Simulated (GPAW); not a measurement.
# The basis that the transmission of a carbon nanotube (3, 3); a Li atom over a ring needs

Wanted: the zero-bias transmission of a carbon nanotube (3, 3); a Li atom over a ring on a ladder of levels, with run times.

Calculated with GPAW 26.7.0; GPAW LCAO, PAW setups; Landauer transmission from Green's functions with principal layers (ASE), zero bias.

This is a report of a sequence of runs, with most program output left out.

**1. The structure**

The cell holds 145 atoms: 144 C and 1 Li. Its edges and angles: a = 12.068 Å, b = 12.068 Å, c = 29.514 Å, α = 90.0°, β = 90.0°, γ = 90.0°. Regions: left lead, 60 atoms (60 C); channel, 25 atoms (24 C and 1 Li); right lead, 60 atoms (60 C). Vacuum lies along a and b. The structure is stacked along c, and the current runs across the ab planes.

**2. Single-zeta polarised basis**

The second zeta is dropped, the polarisation orbitals stay.

run.py

```python
import json
import numpy as np
from ase import Atoms
from ase.transport.calculators import TransportCalculator
from gpaw import GPAW, FermiDirac
from gpaw.lcao.tools import get_lcao_hamiltonian
from scipy.linalg import eigh

# The junction with lead layers at both ends, along the third cell vector
device = Atoms(
    ['C', 'C', 'C', 'C', 'C', 'C', 'C', 'C', 'C', 'C', 'C', 'C', 'C', 'C', 'C', 'C', 'C', 'C', 'C', 'C', 'C', 'C', 'C', 'C', 'C', 'C', 'C', 'C', 'C', 'C', 'C', 'C', 'C', 'C', 'C', 'C', 'C', 'C', 'C', 'C', 'C', 'C', 'C', 'C', 'C', 'C', 'C', 'C', 'C', 'C', 'C', 'C', 'C', 'C', 'C', 'C', 'C', 'C', 'C', 'C', 'C', 'C', 'C', 'C', 'Li', 'C', 'C', 'C', 'C', 'C', 'C', 'C', 'C', 'C', 'C', 'C', 'C', 'C', 'C', 'C', 'C', 'C', 'C', 'C', 'C', 'C', 'C', 'C', 'C', 'C', 'C', 'C', 'C', 'C', 'C', 'C', 'C', 'C', 'C', 'C', 'C', 'C', 'C', 'C', 'C', 'C', 'C', 'C', 'C', 'C', 'C', 'C', 'C', 'C', 'C', 'C', 'C', 'C', 'C', 'C', 'C', 'C', 'C', 'C', 'C', 'C', 'C', 'C', 'C', 'C', 'C', 'C', 'C', 'C', 'C', 'C', 'C', 'C', 'C', 'C', 'C', 'C', 'C', 'C', 'C'],
    positions=[
        [4.12267, 6.72967, 0.61488],
        [5.01700, 7.79550, 0.61488],
        [5.01700, 4.27250, 0.61488],
        [6.38720, 4.03090, 0.61488],
        [7.59213, 7.34143, 0.61488],
        [8.06800, 6.03400, 0.61488],
        [4.00000, 6.03400, 1.84463],
        [4.47587, 4.72657, 1.84463],
        [5.68080, 8.03710, 1.84463],
        [7.05100, 7.79550, 1.84463],
        [7.05100, 4.27250, 1.84463],
        [7.94534, 5.33833, 1.84463],
        [4.12267, 6.72967, 3.07439],
        [5.01700, 7.79550, 3.07439],
        [5.01700, 4.27250, 3.07439],
        [6.38720, 4.03090, 3.07439],
        [7.59213, 7.34143, 3.07439],
        [8.06800, 6.03400, 3.07439],
        [4.00000, 6.03400, 4.30415],
        [4.47587, 4.72657, 4.30415],
        [5.68080, 8.03710, 4.30415],
        [7.05100, 7.79550, 4.30415],
        [7.05100, 4.27250, 4.30415],
        [7.94534, 5.33833, 4.30415],
        [4.12267, 6.72967, 5.53390],
        [5.01700, 7.79550, 5.53390],
        [5.01700, 4.27250, 5.53390],
        [6.38720, 4.03090, 5.53390],
        [7.59213, 7.34143, 5.53390],
        [8.06800, 6.03400, 5.53390],
[... 109 atom lines left out ...]
        [4.00000, 6.03400, 28.89927],
        [4.47587, 4.72657, 28.89927],
        [5.68080, 8.03710, 28.89927],
        [7.05100, 7.79550, 28.89927],
        [7.05100, 4.27250, 28.89927],
        [7.94534, 5.33833, 28.89927]],
    cell=[[12.068, 0.0, 0.0], [0.0, 12.068, 0.0], [0.0, 0.0, 29.51415]],
    pbc=True,
    magmoms=[0.0, 0.0, 0.0, 0.0, 0.0, 0.0, 0.0, 0.0, 0.0, 0.0, 0.0, 0.0, 0.0, 0.0, 0.0, 0.0, 0.0, 0.0, 0.0, 0.0, 0.0, 0.0, 0.0, 0.0, 0.0, 0.0, 0.0, 0.0, 0.0, 0.0, 0.0, 0.0, 0.0, 0.0, 0.0, 0.0, 0.0, 0.0, 0.0, 0.0, 0.0, 0.0, 0.0, 0.0, 0.0, 0.0, 0.0, 0.0, 0.0, 0.0, 0.0, 0.0, 0.0, 0.0, 0.0, 0.0, 0.0, 0.0, 0.0, 0.0, 0.5, 0.0, 0.0, 0.0, 0.0, 0.5, 0.0, 0.0, 0.0, 0.5, 0.0, 0.5, 0.0, 0.0, 0.0, 0.0, 0.0, 0.0, 0.0, 0.0, 0.0, 0.0, 0.0, 0.0, 0.0, 0.0, 0.0, 0.0, 0.0, 0.0, 0.0, 0.0, 0.0, 0.0, 0.0, 0.0, 0.0, 0.0, 0.0, 0.0, 0.0, 0.0, 0.0, 0.0, 0.0, 0.0, 0.0, 0.0, 0.0, 0.0, 0.0, 0.0, 0.0, 0.0, 0.0, 0.0, 0.0, 0.0, 0.0, 0.0, 0.0, 0.0, 0.0, 0.0, 0.0, 0.0, 0.0, 0.0, 0.0, 0.0, 0.0, 0.0, 0.0, 0.0, 0.0, 0.0, 0.0, 0.0, 0.0, 0.0, 0.0, 0.0, 0.0, 0.0, 0.0])

# One principal layer of the lead: the first 36 atoms of the device
lead = Atoms(
    ['C', 'C', 'C', 'C', 'C', 'C', 'C', 'C', 'C', 'C', 'C', 'C', 'C', 'C', 'C', 'C', 'C', 'C', 'C', 'C', 'C', 'C', 'C', 'C', 'C', 'C', 'C', 'C', 'C', 'C', 'C', 'C', 'C', 'C', 'C', 'C'],
    positions=[
        [4.12267, 6.72967, 0.61488],
        [5.01700, 7.79550, 0.61488],
        [5.01700, 4.27250, 0.61488],
        [6.38720, 4.03090, 0.61488],
        [7.59213, 7.34143, 0.61488],
        [8.06800, 6.03400, 0.61488],
        [4.00000, 6.03400, 1.84463],
        [4.47587, 4.72657, 1.84463],
        [5.68080, 8.03710, 1.84463],
        [7.05100, 7.79550, 1.84463],
        [7.05100, 4.27250, 1.84463],
        [7.94534, 5.33833, 1.84463],
        [4.12267, 6.72967, 3.07439],
        [5.01700, 7.79550, 3.07439],
        [5.01700, 4.27250, 3.07439],
        [6.38720, 4.03090, 3.07439],
        [7.59213, 7.34143, 3.07439],
        [8.06800, 6.03400, 3.07439],
        [4.00000, 6.03400, 4.30415],
        [4.47587, 4.72657, 4.30415],
        [5.68080, 8.03710, 4.30415],
        [7.05100, 7.79550, 4.30415],
        [7.05100, 4.27250, 4.30415],
        [7.94534, 5.33833, 4.30415],
        [4.12267, 6.72967, 5.53390],
        [5.01700, 7.79550, 5.53390],
        [5.01700, 4.27250, 5.53390],
        [6.38720, 4.03090, 5.53390],
        [7.59213, 7.34143, 5.53390],
        [8.06800, 6.03400, 5.53390],
        [4.00000, 6.03400, 6.76366],
        [4.47587, 4.72657, 6.76366],
        [5.68080, 8.03710, 6.76366],
        [7.05100, 7.79550, 6.76366],
        [7.05100, 4.27250, 6.76366],
        [7.94534, 5.33833, 6.76366]],
    cell=[[12.068, 0.0, 0.0], [0.0, 12.068, 0.0], [0.0, 0.0, 7.37854]],
    pbc=True,
    magmoms=[0.0, 0.0, 0.0, 0.0, 0.0, 0.0, 0.0, 0.0, 0.0, 0.0, 0.0, 0.0, 0.0, 0.0, 0.0, 0.0, 0.0, 0.0, 0.0, 0.0, 0.0, 0.0, 0.0, 0.0, 0.0, 0.0, 0.0, 0.0, 0.0, 0.0, 0.0, 0.0, 0.0, 0.0, 0.0, 0.0])

settings = dict(mode='lcao', basis='szp(dzp)', xc='PBE', h=0.2,
                occupations=FermiDirac(0.1), maxiter=250,
                mixer=dict(beta=0.05, nmaxold=8, weight=100.0),
                convergence=dict(density=0.0001))
energies = np.arange(-2, 2 + 1e-9, 0.05)
eta = 0.0001
n1, n2 = 1, 1
# k and -k transmit alike, so half of the mesh across the current serves
mesh = [(i, j) for i in range(n1) for j in range(n2) if (i, j) <= (-i % n1, -j % n2)]
weights = np.array([1 if (i, j) == (-i % n1, -j % n2) else 2 for i, j in mesh]) / (n1 * n2)


def ground_state(atoms, size, txt):
    atoms.calc = GPAW(kpts={'size': size, 'gamma': True}, symmetry={'tolerance': 1e-3}, txt=txt, **settings)
    atoms.get_potential_energy()
    return atoms.calc.get_fermi_level()


def blocks(atoms, fermi, points, nz, cells):
    """H - E_F S and S between cell 0 and the cells above it, at each point across the current."""
    kz = np.arange(nz) / nz
    calc = atoms.calc.fixed_density(kpts=[(*k, z) for k in points for z in kz], symmetry='off', txt=None)
    H, S = get_lcao_hamiltonian(calc)
    H = (H - fermi * S).reshape(len(H), len(points), nz, *S.shape[1:])
    S = S.reshape(H.shape[1:])
    phases = [np.exp(-2j * np.pi * kz * R) / nz for R in cells]
    return [(np.einsum('skzij,z->ksij', H, p), np.einsum('kzij,z->kij', S, p)) for p in phases]


def pair(a, b):
    return np.block([[a, b], [b.T.conj(), a]])


def count_channels(h, s, cells, nk=240):
    """Half the number of times that the lead's bands cross each energy, unfolded to its shortest repeat."""
    b = len(h) // cells
    bands = []
    for k in (np.arange(nk + 1) + 0.5) / nk:
        hk, sk = h[:b, :b].copy(), s[:b, :b].copy()
        for R in range(1, cells):
            phase, block = np.exp(2j * np.pi * k * R), slice(R * b, (R + 1) * b)
            hk += h[:b, block] * phase + (h[:b, block] * phase).T.conj()
            sk += s[:b, block] * phase + (s[:b, block] * phase).T.conj()
        w, u = eigh(sk)
        x = u[:, w > 1e-5] / w[w > 1e-5]**0.5  # drop near-dependent combinations
        bands.append(np.r_[eigh(x.T.conj() @ hk @ x, eigvals_only=True), [1e9] * (w <= 1e-5).sum()])
    below = np.array(bands)[:, :, None] < energies
    return (below[1:] != below[:-1]).sum((0, 1)) / 2


fermi_lead = ground_state(lead, (1, 1, 15), 'lead.txt')
fermi_device = ground_state(device, (1, 1, 3), 'device.txt')
T, channels, eigen, tail, misfit, shifts = [], [], [], 0.0, 0.0, []
for first in range(0, len(mesh), 2):
    points = [(i / n1, j / n2) for i, j in mesh[first:first + 2]]
    (H0k, S0k), (H1k, S1k), (H2k, _) = blocks(lead, fermi_lead, points, 5, range(3))
    [(Hk, Sk)] = blocks(device, fermi_device, points, 2, [0])
    tail = max(tail, abs(H2k).max())
    for H0, S0, H1, S1, H, S in zip(H0k, S0k, H1k, S1k, Hk, Sk):
        n = len(S0)
        # Shift the lead onto the potential of the device's first layer
        shift = ((H[:, 0, 0] - H0[:, 0, 0]) / S0[0, 0]).real.mean()
        shifts.append(shift)
        misfit = max(misfit, abs(H[:, :n, :n] - H0 - shift * S0).max())
        Tk, Ck, Ek = [], [], []
        for s in range(len(H)):
            t = s % len(H0)  # a lead without moments serves both spins
            h1, s1 = pair(H0[t] + shift * S0, H1[t] + shift * S1), pair(S0, S1)
            leads = dict(h1=h1, s1=s1, energies=energies, eta=eta, eta1=eta, eta2=eta)
            calc = TransportCalculator(h=H[s], s=S, eigenchannels=3, **leads)
            Tk.append(calc.get_transmission())
            Ek.append(np.sort(calc.eigenchannels_ne, axis=0)[::-1])
            Ck.append(count_channels(h1, s1, 6))
        T.append(Tk)
        channels.append(Ck)
        eigen.append(Ek)
T, channels = np.array(T), np.array(channels)
mean, open_channels = np.einsum('kse,k->se', T, weights), np.einsum('kse,k->se', channels, weights)

print(f'basis functions: device {len(S)}, principal layer {n}')
print(f'Fermi level: lead {fermi_lead:.4f} eV, device {fermi_device:.4f} eV; lead shifted by {np.mean(shifts):.4f} eV')
print(f'largest coupling past the next layer {tail:.2e} eV, largest misfit of the first layer {misfit:.3f} eV')
print('  E-E_F (eV)   ' + 'T up        T down      channels up  channels down')
for e, t, c in zip(energies, mean.T, open_channels.T):
    print(f'{e:10.3f}  ', *[f'{x:11.4e}' for x in t], *[f'{x:9.4f}' for x in c])

kT = 8.617333e-5 * 500
fine = np.linspace(energies[0], energies[-1], 4001)
both = np.exp(np.interp(fine, energies, np.log(np.maximum(mean.sum(0) * 2 / len(mean), 1e-30))))
fermi = lambda mu: 1 / (1 + np.exp(np.clip((fine - mu) / kT, -200, 200)))
slope = fermi(0) * (1 - fermi(0)) / kT
G = np.trapezoid(both * slope, fine) / 2
seebeck = -np.trapezoid(both * slope * fine, fine) / (2 * G * 500) * 1e6
print(f'conductance at 500 K: {G:.5g} G0 a cell; thermopower {seebeck:.4g} uV/K')
bias = [0.1, 0.2, 0.5, 1.0, 1.5, 2.0]
current = [38.74 * np.trapezoid(both * (fermi(V / 2) - fermi(-V / 2)), fine) for V in bias]
for V, I in zip(bias, current):
    print(f'current from the zero-bias T(E) at {V} V: {I:.5g} uA')
zero = abs(energies).argmin()
json.dump(dict(energies=energies.tolist(), T=mean.tolist(), channels=open_channels.tolist(), G=G, seebeck=seebeck,
               bias=bias, current=current, tail=tail, misfit=misfit, shift=np.mean(shifts), n_device=len(S), n_lead=n,
               fermi=[fermi_lead, fermi_device], energy=device.get_potential_energy(),
               moments=device.get_magnetic_moments().tolist(), mesh=mesh, weights=weights.tolist(),
               T_k=T[:, :, zero].tolist(), eigen=np.array(eigen[0]).tolist()), open('result.json', 'w'))
```

On the command line:

```
$ OMP_NUM_THREADS=1 OPENBLAS_NUM_THREADS=1 python run.py
```

Run time: 33 min. Hardware: 1 thread of Arm Neoverse V2, shared host; peak memory 3.3 GiB.

Numbers from this step:

```
conductance                                    : 1.996 G₀
largest coupling past the next principal layer : 4.02e-15 eV
largest misfit of the first principal layer    : 0.06632 eV
shift that aligns the lead                     : -0.01134 eV
basis functions of the junction                : 1300
basis functions of a principal layer           : 324
transmission at the Fermi level, spin up       : 1.996
transmission at the Fermi level, spin down     : 1.996
```

Each spin. Table of transmission, zone mean by energy, zero at the Fermi level:

```csv
energy (eV),"T, spin up","T, spin down"
-2.00,0.999,0.999
-1.85,0.998,0.998
-1.70,0.998,0.998
-1.60,0.998,0.998
-1.45,0.998,0.998
-1.30,0.997,0.997
-1.15,1.92,1.92
-1.05,1.94,1.94
-0.90,1.97,1.97
-0.75,1.98,1.98
-0.60,1.99,1.99
-0.50,1.99,1.99
-0.35,1.99,1.99
-0.20,1.99,1.99
-0.05,2.00,2.00
0.00,2.00,2.00
0.05,2.00,2.00
0.20,1.99,1.99
0.35,1.96,1.96
0.50,1.17,1.18
0.60,1.76,1.76
0.70,1.86,1.86
0.75,1.29,1.26
0.90,4.31,4.31
1.05,4.48,4.48
1.15,4.59,4.59
1.30,4.70,4.70
1.45,4.76,4.76
1.60,4.81,4.81
1.70,4.84,4.84
1.85,4.86,4.86
2.00,4.89,4.89
```

Not self-consistent under bias; the bias window is split evenly. Table of current through one cell, from the zero-bias transmission by bias:

```csv
bias (V),"current through one cell, from the zero-bias transmission (μA)"
0.100,15.5
0.200,30.9
0.500,77.2
1.000,151
1.500,223
2.000,330
```

Table of transmission of the three most open eigenchannels by energy, zero at the Fermi level:

```csv
energy (eV),channel 1 up,channel 2 up,channel 3 up,channel 1 down,channel 2 down,channel 3 down
-2.000,0.999,5.1e-12,3.2e-12,0.999,5.1e-12,3.2e-12
-1.800,0.998,0,0,0.998,0,0
-1.600,0.998,0,0,0.998,0,0
-1.400,0.997,2.5e-11,0,0.997,2.6e-11,0
-1.200,0.997,0.879,0,0.997,0.879,0
-1.000,0.997,0.955,0,0.997,0.955,0
-0.800,0.997,0.978,0,0.997,0.978,0
-0.600,0.997,0.989,0,0.997,0.990,0
-0.400,0.997,0.995,0,0.997,0.995,0
-0.200,0.997,0.997,0,0.998,0.997,0
0.000,0.998,0.998,0,0.998,0.998,0
0.200,0.998,0.993,0,0.998,0.994,0
0.400,0.997,0.926,1.8e-11,0.997,0.927,1.7e-11
0.600,0.981,0.781,1.2e-9,0.982,0.781,1.2e-9
0.800,0.997,0.834,0.443,0.997,0.834,0.443
1.000,0.998,0.977,0.906,0.998,0.977,0.906
1.200,0.998,0.996,0.965,0.998,0.996,0.965
1.400,0.998,0.998,0.985,0.998,0.998,0.985
1.600,0.998,0.998,0.992,0.998,0.998,0.992
1.800,0.999,0.999,0.995,0.999,0.998,0.995
2.000,0.999,0.999,0.996,0.999,0.999,0.996
```

Couplings past the next layer reach 4.0e-15 eV, small enough to drop; the matrix elements of the cell's first layer differ from the bulk lead's by up to 0.066 eV. That layer keeps its own values in the calculation, and only beyond it is the lead taken as perfect.

**3. GPAW, sz, basis sz(dzp)**

One function for each valence shell of the setup, as for a first survey of a large system.

run.py, as its differences from that of step 2:

```diff
@@ -97,3 +97,3 @@
 
-settings = dict(mode='lcao', basis='szp(dzp)', xc='PBE', h=0.2,
+settings = dict(mode='lcao', basis='sz(dzp)', xc='PBE', h=0.2,
                 occupations=FermiDirac(0.1), maxiter=250,
```

Wall time 5.7 min (1 thread); peak memory 2.2 GiB.

This step gave:

```yaml
conductance: 1.993 G₀
largest_coupling_past_the_next_principal_layer: 3.28e-15 eV
largest_misfit_of_the_first_principal_layer: 0.07397 eV
shift_that_aligns_the_lead: -0.01089 eV
basis_functions_of_the_junction: 577
basis_functions_of_a_principal_layer: 144
transmission_at_the_fermi_level_spin_up: 1.994
transmission_at_the_fermi_level_spin_down: 1.994
```

Each spin. Transmission, zone mean against energy, zero at the Fermi level:

```csv
energy (eV),"T, spin up","T, spin down"
-2.000,0.999,0.999
-1.800,0.999,0.999
-1.600,0.998,0.998
-1.400,0.998,0.998
-1.200,1.96,1.96
-1.000,1.98,1.98
-0.800,1.99,1.99
-0.600,2.00,2.00
-0.400,2.00,2.00
-0.350,2.00,2.00
-0.200,2.00,2.00
0.000,1.99,1.99
0.200,1.98,1.99
0.400,1.96,1.96
0.600,1.81,1.81
0.800,0.969,0.968
1.000,0.900,0.901
1.200,2.73,2.73
1.400,4.35,4.35
1.600,4.61,4.61
1.800,4.74,4.74
2.000,4.82,4.82
```

Not self-consistent under bias; the bias window is split evenly. Current through one cell, from the zero-bias transmission against bias:

```csv
bias (V),"current through one cell, from the zero-bias transmission (μA)"
0.100,15.4
0.200,30.9
0.500,77.1
1.000,154
1.500,223
2.000,283
```

The transmission of the three most open eigenchannels by energy, zero at the Fermi level:

```csv
energy (eV),channel 1 up,channel 2 up,channel 3 up,channel 1 down,channel 2 down,channel 3 down
-2.0000,0.999,2.8e-12,1.6e-12,0.999,2.8e-12,1.6e-12
-1.7500,0.999,0,0,0.999,0,0
-1.5000,0.998,6.9e-11,0,0.998,7.0e-11,0
-1.2500,0.998,0.952,0,0.998,0.952,0
-1.0000,0.998,0.981,0,0.998,0.982,0
-0.7500,0.999,0.994,0,0.999,0.994,0
-0.5000,0.999,0.998,0,0.999,0.998,0
-0.2500,0.999,0.998,0,0.999,0.998,0
0.0000,0.999,0.995,0,0.999,0.995,0
0.2500,0.997,0.984,0,0.997,0.984,0
0.5000,0.988,0.928,0,0.988,0.929,0
0.7500,0.902,0.0604,4.0e-10,0.902,0.0626,3.8e-10
1.0000,0.898,0.00220,3.2e-9,0.899,0.00217,3.2e-9
1.2500,0.998,0.877,0.766,0.998,0.877,0.766
1.5000,0.998,0.995,0.950,0.998,0.995,0.951
1.7500,0.998,0.998,0.975,0.998,0.998,0.975
2.0000,0.999,0.998,0.988,0.999,0.998,0.988
```

At the Fermi level the transmission is 1.99 (T, spin up) and 1.99 (T, spin down). The current reaches 283 μA at 2 V, close to what the ratio of current to bias at 0.1 V would give.

**4. RPBE in the szp basis: xc = "RPBE"**

Back in the szp basis, the functional changes from PBE to RPBE, to set the spread between functionals beside that between bases.

run.py, as its differences from that of step 3:

```diff
@@ -97,3 +97,3 @@
 
-settings = dict(mode='lcao', basis='sz(dzp)', xc='PBE', h=0.2,
+settings = dict(mode='lcao', basis='szp(dzp)', xc='RPBE', h=0.2,
                 occupations=FermiDirac(0.1), maxiter=250,
```

It took 32 min on 1 thread; peak memory 3.3 GiB.

Numbers from this step:

```
conductance                                    : 1.996 G₀
largest coupling past the next principal layer : 4.69e-15 eV
largest misfit of the first principal layer    : 0.06659 eV
shift that aligns the lead                     : -0.01191 eV
basis functions of the junction                : 1300
basis functions of a principal layer           : 324
transmission at the Fermi level, spin up       : 1.996
transmission at the Fermi level, spin down     : 1.996
```

Each spin. Table of transmission, zone mean by energy, zero at the Fermi level:

```csv
energy (eV),"T, spin up","T, spin down"
-2.00,0.999,0.999
-1.90,0.998,0.998
-1.80,0.998,0.998
-1.70,0.998,0.998
-1.55,0.998,0.998
-1.45,0.998,0.998
-1.35,0.997,0.997
-1.25,1.01,1.01
-1.15,1.92,1.92
-1.05,1.94,1.94
-0.90,1.97,1.97
-0.80,1.98,1.98
-0.70,1.98,1.98
-0.60,1.99,1.99
-0.50,1.99,1.99
-0.40,1.99,1.99
-0.25,1.99,1.99
-0.15,2.00,2.00
-0.05,2.00,2.00
0.00,2.00,2.00
0.05,2.00,2.00
0.15,1.99,1.99
0.25,1.99,1.99
0.40,1.91,1.91
0.50,1.03,1.03
0.60,1.80,1.80
0.70,1.83,1.83
0.80,3.24,3.24
0.90,4.38,4.38
1.05,4.50,4.50
1.15,4.61,4.61
1.25,4.67,4.67
1.35,4.72,4.73
1.45,4.76,4.77
1.55,4.80,4.80
1.70,4.84,4.84
1.80,4.86,4.86
1.90,4.87,4.87
2.00,4.89,4.89
```

The conductance equals that of the szp run to 0.2 %.

**5. Cost and result by level**

Times are for 1 thread of Arm Neoverse V2, shared host. Results by setting:

```csv
no.,run,conductance (G₀),time,memory (GiB)
1,szp,1.996,33 min,3.3
2,sz,1.993,5.7 min,2.2
3,szp RPBE,1.996,32 min,3.3
```

(Part 1 of 2 ends here.)

[Logs are printed without paths, hosts, clocks, repeated set-up lines and the standing remarks that a program may print on its own settings, such as how far it seeks lower states.]

[Hosts, paths, dates, database ids (printed as entryN), source tags and the programs' standing remarks are cut or masked in the printed files.]
